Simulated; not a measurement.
# The perfect Rh wire along [100], 9 atoms a period, part 2 of 2

Aim: is the Rh wire along [100], 9 atoms a period a metal or a semiconductor?

DFT PBE, plane waves, PAW; relaxation of a wire's period; PAW set soft_1 (the session's first sound run).

So far: The structure; Relaxation of atoms and period.

## (2) Relaxation of atoms and period (continued)

The steps of the relaxation:

```csv
step,energy less that of the first step (eV),largest force component (eV/Å),pressure (GPa),volume (Å³)
1,0.0000,1.2936,-5.34,432.78
2,-1.0358,0.8088,1.49,411.69
3,-1.3360,0.1909,0.32,394.53
4,-1.3445,0.3039,0.08,387.61
5,-1.3603,0.0398,-0.03,386.96
6,-1.3617,0.0106,0.01,385.48
7,-1.3636,0.0210,0.00,382.74
8,-1.3665,0.0324,0.01,379.93
9,-1.3827,0.0919,0.07,373.48
10,-1.6478,0.4452,0.24,352.74
11,-2.5377,0.5715,-0.45,331.50
12,-3.6368,0.5849,-0.05,310.40
13,-3.9007,0.1282,1.97,289.26
14,-4.0377,0.1083,-0.21,296.54
15,-4.0404,0.0261,-0.17,297.19
16,-4.0405,0.0030,-0.17,297.26
17*,-4.0266,0.0051,-0.17,297.26
```

Relaxation steps marked * repeat the geometry before them on a plane-wave basis chosen anew for their cell, so energy and pressure can jump there.

The run keeps the 16 symmetry operations that it works with, so distortions that break them were not tested.

```csv
cell as run,before,after,change
c (Å),3.830,2.631,-31.3 %
```

The atoms that moved most (Å, along periodic axes as changes of fractional coordinates times the final cell, across vacuum about the mean position):

```csv
atom,dx,dy,dz,length
Rh1,-0.320,-0.320,0.000,0.453
Rh4,0.320,-0.320,0.000,0.453
Rh2,-0.320,0.320,0.000,0.453
Rh5,0.320,0.320,0.000,0.453
Rh7,0.000,-0.348,0.000,0.348
Rh6,-0.348,0.000,0.000,0.348
Rh8,0.000,0.348,0.000,0.348
Rh9,0.348,0.000,0.000,0.348
```

This step gave:

| Quantity | Value |
| --- | --- |
| energy at zero smearing | -57616.8951 eV |
| cell length along the wire | 2.631 Å |

The cell's length comes to 2.631 Å with spin left out. That is -31 % against the start, more than a small adjustment. 9 contacts a cell pass between under 1.1 and over 1.27 times the sum of covalent radii, so the wire has rearranged from the shape that names it.

## (3) The wire at its relaxed period

This step: DFT PBE, plane waves, PAW; bands of a perfect wire; PAW set soft_1.

At the relaxed period the bands are computed along the axis; those that cross an energy going forward count the channels that a perfect wire would open there.

The input, input.yaml:

```yaml
crystal:
  lattice:
    - [10.63, 0.0, 0.0]
    - [0.0, 10.63, 0.0]
    - [0.0, 0.0, 2.6307240248]
  atoms:
    - { symbol: Rh, position: [0.289727202, 0.289727202, 0.0] }
    - { symbol: Rh, position: [0.289727202, 0.710272798, 0.0] }
    - { symbol: Rh, position: [0.5, 0.5, 0.0] }
    - { symbol: Rh, position: [0.710272798, 0.289727202, 0.0] }
    - { symbol: Rh, position: [0.710272798, 0.710272798, 0.0] }
    - { symbol: Rh, position: [0.287143749, 0.5, 0.5] }
    - { symbol: Rh, position: [0.5, 0.287143749, 0.5] }
    - { symbol: Rh, position: [0.5, 0.712856251, 0.5] }
    - { symbol: Rh, position: [0.712856251, 0.5, 0.5] }
kpoints:
  mp_grid: { grid: [1, 1, 31] }
  band_path: { path: ["Γ", Z], npoints: 90 }
scf:
  occupations: { method: fermi_dirac, width: 0.05 }
hamiltonian:
  xc: pbe
  pseudopotentials: { kind: paw, paw: { folder: soft_1 } }
output:
  dos: { e_range: [-5, 4] }
  write_potential: true
  write_density: true
  volumetric_format: npy
```

Run with:

```console
$ dft run input.yaml --threads 4 --pin off --max-ram 16384MiB --backend cpu --events-out ev --progress --plain --runs-dir out
```

Numbers of over 12 decimals in the logs are rounded to 6 here.

The log of the run:

```text
[...]
Crystal: 9 atoms, lattice volume = 297.264 Å³
Basis set: ecut = 420 eV, 5861 PW (Γ)
Bands: 92, of which v1, the nominal top of the filled ones, is band 77 counted from 1 (76 counted from 0)
Symmetry: 16 space group operations
[...]
k-points: 16 of 31
[...]
SCF iter   1: F=—  HF=-57620.736792 eV  |F-HF|=—  |Δ(HF+E_count)|=         —  Δρ=6.08e-2  dr2=1.50e1  ethr=3.10e-3  ⟨swp⟩=6.9  Hψ=5393  notcnv=0  defer=6
[...]
SCF iter   9: F=-57616.933665 eV  HF=-57616.933665 eV  |F-HF|=1.37e-8  |Δ(HF+E_count)|=   4.08e-7  Δρ=3.41e-6  dr2=2.48e-8  ethr=6.54e-11  ⟨swp⟩=10.2  Hψ=5592  notcnv=0
SCF 1 converged in 9 iterations: F = -57616.933665 eV  dr2 = 2.48e-8
[...]
NSCF: frozen V_eff on 91 k-points
WARN: The output density's exchange-correlation potential varies sharply where the density is thin. Do not read a vacuum level from v_tot or v_xc, or from such a field of the output density. On a cell that repeats whose density bears no net charge and no dipole along the vacuum's axis use v_es (v_loc + v_h of the components); under efield.dipole_correction with no amplitude use v_es + v_field, which holds any externa [...]
SCF converged after 9 iterations
Free energy (F): -57616.933665 eV
[...]
Internal energy: -57616.851050 eV  (E = F + TS)
E sigma→0 (E₀):  -57616.892357 eV
Entropy (-TS):   -0.082616 eV (-9.180 meV/atom)
Fermi energy:    6.621464 eV
[...]
--- Band table (eV; the first three rows and the last of 16) ---
  k-point 0: bands = [... 73 lower, 6.2986, 6.2986, 6.3826, 6.4444, 6.4903, 6.7833, 6.8305, 6.9138, ... 11 higher]
  k-point 1: bands = [... 73 lower, 6.1264, 6.3153, 6.3153, 6.3679, 6.6987, 6.8431, 6.8823, 6.9709, ... 11 higher]
  k-point 2: bands = [... 73 lower, 6.1726, 6.1779, 6.3330, 6.3330, 6.7858, 6.8864, 7.0024, 7.0024, ... 11 higher]
  k-point 15: bands = [... 73 lower, 7.0124, 7.0124, 7.0860, 7.1471, 7.3271, 7.3271, 7.4752, 7.4935, ... 11 higher]
```

Elapsed: 34 s, on 4 threads of Arm Neoverse V1, shared host; peak memory 1.5 GiB; 2.2 min of CPU time.

This step gave:

```
energy at zero smearing : -57616.8924 eV
band gap                : 0 eV
```

The electronic bands at the labelled points (eV, zero at the Fermi level):

```csv
point,band 74,band 75,band 76,band 77,band 78,band 79,band 80,band 81
Γ,-0.32,-0.32,-0.24,-0.18,-0.13,0.16,0.21,0.29
halfway,-0.68,-0.68,-0.38,-0.38,-0.25,0.13,0.13,0.26
Z,0.40,0.40,0.47,0.54,0.71,0.71,0.87,0.88
```

Between Γ and Z the bands cross the Fermi level 7 times, so a perfect wire would conduct at least 7 G₀, with spin left out.

## (4) What came out

| Quantity | Value |
| --- | --- |
| cell length, PBE | 2.631 Å |
| ballistic conductance by band crossings, a lower bound, PBE | 7 G₀ |

What this shows: Under PBE the cell's length is 2.63 Å, and the bands cross the Fermi level 7 times between Γ and Z, which gives a perfect wire at least 7 G₀ (opposite crossings within one step of the path cancel in such a count). No spin was allowed, though thin wires with open d shells can turn magnetic.

[Logs are printed without paths, hosts, clocks, repeated set-up lines and the standing remarks that a program may print on its own settings, such as how far it seeks lower states.]

[Hosts, paths, dates, database ids (printed as entryN), source tags and the programs' standing remarks are cut or masked in the printed files.]
